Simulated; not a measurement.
# CuCl (model cell, started as CsCl type): phonon inputs changed, part 2 of 2

Wanted: the effect of changed and faulty phonon settings on CuCl (model cell, started as CsCl type).

DFT PBEsol, scalar-relativistic, plane waves, PAW; PAW set soft_1.

So far, highest frequency on the path or at a solved wavevector (cm⁻¹): step 3 (the dispersion) 270.

The structure was built from a prototype and need not be the compound's stable phase.

**4. Test: a smaller cell**

The change under test: a smaller cell. A smaller cell should stiffen most modes. Against the base run the input also has a 2×2×2 q mesh and a cap on SCF iterations.

input.yaml

```yaml
crystal:
  lattice:
    - [2.9587987028, 0.0, 0.0]
    - [0.0, 2.9587987028, 0.0]
    - [0.0, 0.0, 2.9587987028]
  atoms:
    - { symbol: Cu, position: [0.0, 0.0, 0.0] }
    - { symbol: Cl, position: [0.5, 0.5, 0.5] }
kpoints:
  mp_grid: { grid: [16, 16, 16] }
hamiltonian:
  xc: pbesol
  pseudopotentials: { kind: paw, paw: { folder: soft_1 }, xc_functional: pbe }
scf:
  occupations: { method: methfessel_paxton, width: 0.2 }
  max_iter: 80
output:
  eigenvalues: true
phonons:
  method: dfpt
  qmesh: [2, 2, 2]
  temperatures: { t_max: 1000, t_step: 50 }
  qpath:
    path:
      - [[0.0, 0.0, 0.0], [0.0, 0.5, 0.0], [0.5, 0.5, 0.0], [0.0, 0.0, 0.0], [0.5, 0.5, 0.5], [0.0, 0.5, 0.0]]
      - [[0.5, 0.5, 0.5], [0.5, 0.5, 0.0]]
    npoints: 10
```

On the command line:

```bash
$ dft run input.yaml --threads 4 --pin off --max-ram 10240MiB --backend cpu --events-out ev --progress --plain --runs-dir out
```

Numbers of over 12 decimals in the logs are rounded to 6 here.

The log of the run:

```text
[...]
Crystal: 2 atoms, lattice volume = 25.903 Å³
Basis set: ecut = 420 eV, 485 PW (Γ), exchange–correlation on 40×40×40 points (8 copies of the dense FFT grid, shifted against one another)
Bands: 17, of which v1, the nominal top of the filled ones, is band 13 counted from 1 (12 counted from 0)
Symmetry: 48 space group operations
k-points: 165 of 4096
[...]
SCF iter   1: F=—  HF=-7649.827294 eV  |F-HF|=—  |Δ(HF+E_count)|=         —  Δρ=1.05e-1  dr2=2.30e0  ethr=3.10e-3  ⟨swp⟩=5.0  Hψ=12977  notcnv=0
[...]
SCF iter  12: F=-7649.278425 eV  HF=-7649.278425 eV  |F-HF|=2.73e-12  |Δ(HF+E_count)|=  6.37e-12  S|Δr|=    0.00e0  Δρ=2.97e-8  dr2=2.67e-13  ethr=1.00e-12  ⟨swp⟩=5.0  Hψ=10761  notcnv=0
the search or the solves at the SCF's close seem to have found levels that the self-consistency loop had missed (the run counts 1). By its estimate they hold under 1e-12 electrons; where the run keeps them, the occupations were computed again with them
SCF 1 converged in 12 iterations: F = -7649.278425 eV  dr2 = 2.67e-13
[...]
SCF iter   6: F=-7649.278425 eV  HF=-7649.278425 eV  |F-HF|=1.09e-11  |Δ(HF+E_count)|=  3.64e-12  S|Δr|=    0.00e0  Δρ=2.62e-7  dr2=9.69e-12  ethr=1.00e-12  ⟨swp⟩=1.3  Hψ=6317  notcnv=0
SCF 2 converged in 6 iterations: F = -7649.278425 eV  dr2 = 9.69e-12
k-points: 405 of 4096 (irreducible under 8 space group operations, time reversal used)
[...]
SCF iter   6: F=-7649.280187 eV  HF=-7649.280187 eV  |F-HF|=9.28e-11  |Δ(HF+E_count)|=  3.68e-10  Δρ=7.54e-7  dr2=6.70e-11  ethr=1.00e-12  ⟨swp⟩=4.3  Hψ=21647  notcnv=0
SCF 3 converged in 6 iterations: F = -7649.280187 eV  dr2 = 6.70e-11
DFPT response loops at Γ: preconditioner auto → none (the input reference at scf.mixing.eps_inf says where Resta's filter doesn't serve); β = 0.50; Broyden in place of MSR1
[...]
SCF converged after 12 iterations
[...]
Free energy (F): -7649.278425 eV
[...]
Internal energy: -7649.284448 eV  (E = F + TS)
E sigma→0 (E₀):  -7649.279931 eV
Entropy (-TS):   0.006022 eV (3.011 meV/atom)
Fermi energy:    13.325269 eV
[...]
--- Band table (eV; the first three rows and the last of 165) ---
  k-point 0: bands = [... 9 lower, 10.4687, 11.7543, 11.7543, 11.7543, 13.9008, 20.6483, 20.6483, 28.8777]
  k-point 1: bands = [... 9 lower, 10.7496, 11.7573, 11.8204, 11.8204, 14.1864, 20.6586, 20.8109, 27.8846]
  k-point 2: bands = [... 9 lower, 10.9824, 11.7659, 11.9995, 11.9995, 14.8039, 20.6890, 21.2534, 26.6528]
  k-point 164: bands = [... 9 lower, 12.1247, 13.1361, 13.1361, 13.1361, 15.4507, 15.4507, 15.4507, 19.9121]
[...]
ASR residual: 2.230e-5 → 0.000e0 eV/Å²; symmetrization residual: 3.524e-6 eV/Å²
  ASR residual per site (eV/Å²): 1.11e-6 2.23e-5
  Γ frequencies (cm⁻¹): 0.00 0.00 0.00 103.85 103.85 103.85
  Unit cell's response to a homogeneous field, on a k mesh of 16×16×16: 1 representative field direction (Σ response iterations 7)
  ε∞ (high-frequency dielectric tensor):
        8.890303    -0.000000     0.000000
       -0.000000     8.890303     0.000000
        0.000000     0.000000     8.890303
  ε⁰ (static dielectric tensor): not given — the deck does not say what the cell's rigid motions are, and on a molecule in a box or a wire the rigid rotations would enter the sum over the modes at Γ. For a crystal or a slab, whose only rigid motions are the translations, set phonons.rigid_motions: translations.
  Born effective charges Z* (e; rows j = field, columns β = displacement):
    site 0:
         1.43877   -0.00000    0.00000
         0.00000    1.43877    0.00000
         0.00000    0.00000    1.43877
    site 1:
        -1.43877    0.00000    0.00000
        -0.00000   -1.43877    0.00000
        -0.00000    0.00000   -1.43877
  Z* charge neutrality: 1.329e-5 e pre-enforcement
  k-mesh period / interband length: 47.3 Å / 2.33 Å = 20.35 at k = (-0.5000, -0.5000, -0.5000), direct gap 2.319 eV — 14 or more, which is no proof of convergence
  optical modes at Γ without the LO–TO term, one row a degenerate level:
      ω (cm⁻¹)  modes    IR ((D/Å)²/amu)
        103.85      3             6.2962
  optical modes at Γ + LO–TO along q̂ = [1.0000, 0.0000, 0.0000]:
      ω (cm⁻¹)  modes    IR ((D/Å)²/amu)
        103.85      2             4.1975
        173.85      1             2.0987
  optical modes at Γ + LO–TO along q̂ = [0.0000, 1.0000, 0.0000]:
      ω (cm⁻¹)  modes    IR ((D/Å)²/amu)
        103.85      2             4.1975
        173.85      1             2.0987
  optical modes at Γ + LO–TO along q̂ = [0.0000, 0.0000, 1.0000]:
      ω (cm⁻¹)  modes    IR ((D/Å)²/amu)
        103.85      2             4.1975
        173.85      1             2.0987
--- Phonons (arbitrary-q DFPT): 4 irreducible q on the 2×2×2 mesh ---
[...]
interpolated dispersion: 63 rows × 6 modes
[...]
```

Elapsed: 75 s, on 4 threads of Arm Neoverse V1, shared host; peak memory 1.2 GiB; 4.8 min of CPU time.

The run finished. A setting was moved off its sound value on purpose, so it serves as a test and not as the result.

The fault put into the input: a cell 5 % too short on each side.

**5. Test: Fermi-Dirac smearing 0.25 eV**

The change under test: Fermi-Dirac smearing 0.25 eV. Smearing changes how the states near the Fermi level or the gap screen a displacement. Against the base run the input also has a 2×2×2 q mesh.

input.yaml, the sections that differ from step 4:

```yaml
crystal:
  lattice:
    - [3.1145249503, 0.0, 0.0]
    - [0.0, 3.1145249503, 0.0]
    - [0.0, 0.0, 3.1145249503]
  atoms:
    - { symbol: Cu, position: [0.0, 0.0, 0.0] }
    - { symbol: Cl, position: [0.5, 0.5, 0.5] }
scf:
  occupations: { method: fermi_dirac, width: 0.25 }
# kpoints, hamiltonian, output, phonons: as in step 4
```

The log of the run:

```text
band count auto-derived: 18 (N_el = 26.0; filled up to band 13; 17 by the electrons, moments and atoms)
[...]
Crystal: 2 atoms, lattice volume = 30.212 Å³
Basis set: ecut = 420 eV, 619 PW (Γ), exchange–correlation on 48×48×48 points (8 copies of the dense FFT grid, shifted against one another)
Bands: 18, of which v1, the nominal top of the filled ones, is band 13 counted from 1 (12 counted from 0)
Symmetry: 48 space group operations
k-points: 165 of 4096
[...]
SCF iter   1: F=—  HF=-7650.221587 eV  |F-HF|=—  |Δ(HF+E_count)|=         —  Δρ=1.09e-1  dr2=2.97e0  ethr=3.10e-3  ⟨swp⟩=4.7  Hψ=13569  notcnv=0
[...]
SCF iter  10: F=-7649.499139 eV  HF=-7649.499139 eV  |F-HF|=3.64e-12  |Δ(HF+E_count)|=  1.27e-11  Δρ=2.16e-7  dr2=6.63e-12  ethr=1.00e-12  ⟨swp⟩=5.9  Hψ=12629  notcnv=0
SCF 1 converged in 10 iterations: F = -7649.499139 eV  dr2 = 6.63e-12
[...]
SCF iter   9: F=-7649.499139 eV  HF=-7649.499139 eV  |F-HF|=9.09e-13  |Δ(HF+E_count)|=  1.82e-12  Δρ=2.12e-9  dr2=8.40e-16  ethr=1.00e-12  ⟨swp⟩=1.0  Hψ=6600  notcnv=0
SCF 2 converged in 9 iterations: F = -7649.499139 eV  dr2 = 8.40e-16
Bands: 17, of which v1, the nominal top of the filled ones, is band 13 counted from 1 (12 counted from 0)
k-points: 405 of 4096 (irreducible under 8 space group operations, time reversal used)
[...]
SCF iter   7: F=-7649.482293 eV  HF=-7649.482293 eV  |F-HF|=4.55e-12  |Δ(HF+E_count)|=  3.77e-10  Δρ=3.13e-7  dr2=1.99e-11  ethr=1.00e-12  ⟨swp⟩=2.5  Hψ=24249  notcnv=0
SCF 3 converged in 7 iterations: F = -7649.482293 eV  dr2 = 1.99e-11
[...]
WARN: eigensolver did not converge in 3 slots of this pass, the one above among them; of largest residual over every band (k=164): 1 band(s) unlocked (lowest unlocked band 17, counted from 0; max residual 1.74e-5 eV among the unlocked bands, 1.74e-5 eV over every band); of lowest unlocked band (k=162): band 17
[...]
SCF converged after 10 iterations
Free energy (F): -7649.499139 eV
[...]
Internal energy: -7649.441935 eV  (E = F + TS)
E sigma→0 (E₀):  -7649.470537 eV
Entropy (-TS):   -0.057204 eV (-28.602 meV/atom)
Fermi energy:    11.227665 eV
[...]
--- Band table (eV; the first three rows and the last of 165) ---
  k-point 0: bands = [... 9 lower, 8.3519, 9.3080, 9.3080, 9.3080, 10.4073, 18.0433, 18.0433, 24.4385, ... 1 higher]
  k-point 1: bands = [... 9 lower, 8.4915, 9.3102, 9.3491, 9.3491, 10.6896, 18.0611, 18.1573, 23.9218, ... 1 higher]
  k-point 2: bands = [... 9 lower, 8.6620, 9.3163, 9.4644, 9.4644, 11.2884, 18.1130, 18.4365, 22.9929, ... 1 higher]
  k-point 164: bands = [... 9 lower, 9.5842, 10.3136, 10.3136, 10.3136, 13.2156, 13.2156, 13.2156, 16.1920, ... 1 higher]
[...]
ASR residual: 9.341e-5 → 0.000e0 eV/Å²; symmetrization residual: 2.056e-6 eV/Å²
  ASR residual per site (eV/Å²): 6.94e-5 9.34e-5
  Γ frequencies (cm⁻¹): -84.16 -84.16 -84.16 0.00 0.00 0.00
--- Phonons (arbitrary-q DFPT): 4 irreducible q on the 2×2×2 mesh ---
[...]
interpolated dispersion: 62 rows × 6 modes
[...]
```

The job ended after 87 s (4 threads; peak memory 1.2 GiB).

This step gave:

```
sum-rule residual before enforcement                    : 9.34e-5 eV/Å²
lowest frequency on the path                            : -205.9 cm⁻¹
highest frequency on the path or at a solved wavevector : 266.9 cm⁻¹
highest optical mode at the zone centre (no LO-TO term) : -84.16 cm⁻¹
lowest optical zone-centre mode                         : -84.16 cm⁻¹
lowest mode on the q mesh (acoustic modes at Γ apart)   : -205.9 cm⁻¹
```

Frequencies (cm⁻¹) solved at each irreducible wavevector; negative means imaginary. Frequencies by wavevector, by row:

```csv
q in reciprocal lattice units,star,mode 1,mode 2,mode 3,mode 4,mode 5,mode 6
0 0 0,1,-84.2,-84.2,-84.2,0,0,0
0 0 -0.5,3,-162.8,-162.8,-44.7,-44.7,75.7,266.9
0 -0.5 -0.5,3,-205.9,-70,-57.6,-57.6,239.3,239.3
-0.5 -0.5 -0.5,1,-54.8,-54.8,-54.8,191.8,191.8,191.8
```

Patterns of degenerate modes are one choice out of their space. The modes at Γ (shares of kinetic energy by element, %) (negative means imaginary):

```csv
mode,frequency (cm⁻¹),symmetry,Cu %,Cl %
1,-84.2,T1u,36,64
2,-84.2,T1u,36,64
3,-84.2,T1u,36,64
4,0.0,acoustic,64,36
5,0.0,acoustic,64,36
6,0.0,acoustic,64,36
```

With Fermi-Dirac smearing 0.25 eV the modes at Γ move by up to 1.7 cm⁻¹.

**6. Test: a typed displacement of 0.03 Å**

The change under test: a typed displacement of 0.03 Å. A short step drowns in force noise and a long one picks up anharmonic terms. Against the base run the input also has finite displacements, to which this key belongs, in place of linear response, in a 2×2×2 supercell.

Changes to input.yaml since step 5:

```diff
@@ -14,3 +14,3 @@
 scf:
-  occupations: { method: fermi_dirac, width: 0.25 }
+  occupations: { method: methfessel_paxton, width: 0.2 }
 output:
@@ -18,4 +18,4 @@
 phonons:
-  method: dfpt
-  qmesh: [2, 2, 2]
+  method: fd
+  supercell: [2, 2, 2]
   temperatures: { t_max: 1000, t_step: 50 }
@@ -26 +26,2 @@
     npoints: 10
+  amplitude: 0.03
```

The log of the run:

```text
Engine: dft, aarch64-unknown-linux-gnu
Pseudopotentials: kind: paw
Pseudopotential: Cu, paw, valence charge 19, recommended cutoff 420 eV (normal), soft_1/Cu.paw
Pseudopotential: Cl, paw, valence charge 7, recommended cutoff 420 eV (normal), soft_1/Cl.paw
Functional definition: PBEsol
  exchange = pbesol_x
  correlation = pbesol_c
Crystal: 16 atoms, lattice volume = 241.694 Å³
Basis set: ecut = 420 eV, 4729 PW (Γ), exchange–correlation on 90×90×90 points (8 copies of the dense FFT grid, shifted against one another)
Bands: 119, of which v1, the nominal top of the filled ones, is band 104 counted from 1 (103 counted from 0)
Symmetry: 384 space group operations
k-points: 35 of 512
Non-local potential: Cu, projectors of the file, l = 0: 3, l = 1: 2, l = 2: 3, l = 3: 1
Non-local potential: Cl, projectors of the file, l = 0: 2, l = 1: 2, l = 2: 1
PAW form: soft (Blöchl's): semilocal exchange-correlation on the pseudo side does not see the compensation charge
PAW frozen core: Cu, regenerated for the run's functional, and the local potential with it (the file was generated under x = pbe(κ = 0.804, μ = 0.219515), c = pbe(β = 0.066725))
PAW frozen core: Cl, regenerated for the run's functional, and the local potential with it (the file was generated under x = pbe(κ = 0.804, μ = 0.219515), c = pbe(β = 0.066725))
PAW one-centre angular grid: Cu, 590 points (default); XC on 64 Gauss nodes
PAW one-centre angular grid: Cl, 110 points (default); XC on 64 Gauss nodes
Initial density: handed on by an earlier stage of this run
Initial wavefunctions: those handed on with the density
Functional: x = pbesol(κ = 0.804, μ = 0.123457), c = pbesol(β = 0.046)
SCF iter   1: F=—  HF=-61195.828626 eV  |F-HF|=—  |Δ(HF+E_count)|=         —  Δρ=4.13e-8  dr2=1.40e-12  ethr=4.81e-12  ⟨swp⟩=3.0  Hψ=10893  notcnv=0
preconditioner: auto → Resta (q_TF=auto, 2.661 Å⁻¹)  ε∞=13.4  [insulator: Δε(μ)=0.270 eV  Ē_g=8.139 eV  σ=0.200 eV  W_gap=0.66  n_scr=80 (ndim 8)  ℏωp=28.7 eV  f_vac=0.000  D(μ)=4.97/eV (n_scr^D=26)  ε∞_Penn≈13.4]
SCF iter   2: F=-61195.828626 eV  HF=-61195.828626 eV  |F-HF|=7.28e-12  |Δ(HF+E_count)|=  7.28e-12  S|Δr|=    0.00e0  Δρ=2.11e-8  dr2=4.36e-13  ethr=1.00e-12  ⟨swp⟩=2.0  Hψ=7768  notcnv=0
SCF 1 converged in 2 iterations: F = -61195.828626 eV  dr2 = 4.36e-13
[...]
Bands: 17, of which v1, the nominal top of the filled ones, is band 13 counted from 1 (12 counted from 0)
Symmetry: 48 space group operations
k-points: 165 of 4096
[...]
eigensolver tolerance schedule: the retry pair's looser diagonalisation over-reported the residual by 202740.26 of it (diagonalisation noise at an unbounded share of the residual, at the tolerance the schedule requests for it); recorded, not acted on — ethr = c·dr2/N_el stays at c = 1.0e-1
[...]
SCF 2 converged in 3 iterations: F = -7649.478578 eV  dr2 = 1.65e-10
[...]
Symmetry: 6 space group operations
k-points: 65 of 512 (time reversal used)
[...]
SCF 3 converged in 10 iterations: F = -61195.828825 eV  dr2 = 1.06e-11
Symmetry: 4 space group operations
k-points: 105 of 512 (time reversal used)
[...]
SCF 4 converged in 10 iterations: F = -61195.827744 eV  dr2 = 1.55e-11
[...]
the harmonic batch is solved at displacements of 0.015 Å and a dr2 threshold of 1.0e-9 eV too, to whose constants those of the typed 0.03 Å and 1.0e-9 eV are held (scf.occupations.method, Limitations)
[...]
SCF 5 converged in 2 iterations: F = -61195.828626 eV  dr2 = 4.36e-13
[...]
```

Elapsed: 4 min, on 4 threads; peak memory 2.5 GiB.

The run was cut off at the time limit after its SCF cycle had converged; no result of it is taken.

The program's message: “Warning:”

**7. Results**

```json
{
  "highest optical mode at the zone centre (no LO-TO term), base": "-82.5 cm⁻¹",
  "lowest optical zone-centre mode, base": "-82.5 cm⁻¹",
  "highest optical mode at the zone centre (no LO-TO term), Fermi-Dirac smearing 0.25 eV": "-84.2 cm⁻¹",
  "lowest optical zone-centre mode, Fermi-Dirac smearing 0.25 eV": "-84.2 cm⁻¹"
}
```

Of the tests that ran, the largest move (186.3 cm⁻¹) comes with a smaller cell. With a smaller cell the modes at Γ move by up to 186.3 cm⁻¹, and the result is not to be trusted. With Fermi-Dirac smearing 0.25 eV the modes at Γ move by up to 1.7 cm⁻¹. With a typed displacement of 0.03 Å the run was stopped at its time limit after 240 s, which says nothing on the setting. The base run itself has imaginary modes: it ran to its end, but the structure is not a minimum. With no gap, or one that is small against the smearing, the frequencies hang on the k mesh and the smearing, most of all near Kohn anomalies. A semilocal functional can close a gap that the real compound would have, so the metallic treatment may be an artefact of the level. The PAW files were made for PBE and serve the other functionals too. A phonon run warned that its eigensolver left some bands unconverged in a pass. The starting cell was built on a prototype and not taken from a measurement, so the phase need not exist. These are harmonic frequencies at zero temperature: anharmonic shifts, linewidths and thermal expansion are left out.

[Logs are printed without paths, hosts, clocks, repeated set-up lines and the standing remarks that a program may print on its own settings, such as how far it seeks lower states.]

[Hosts, paths, dates, database ids (printed as entryN), source tags and the programs' standing remarks are cut or masked in the printed files.]
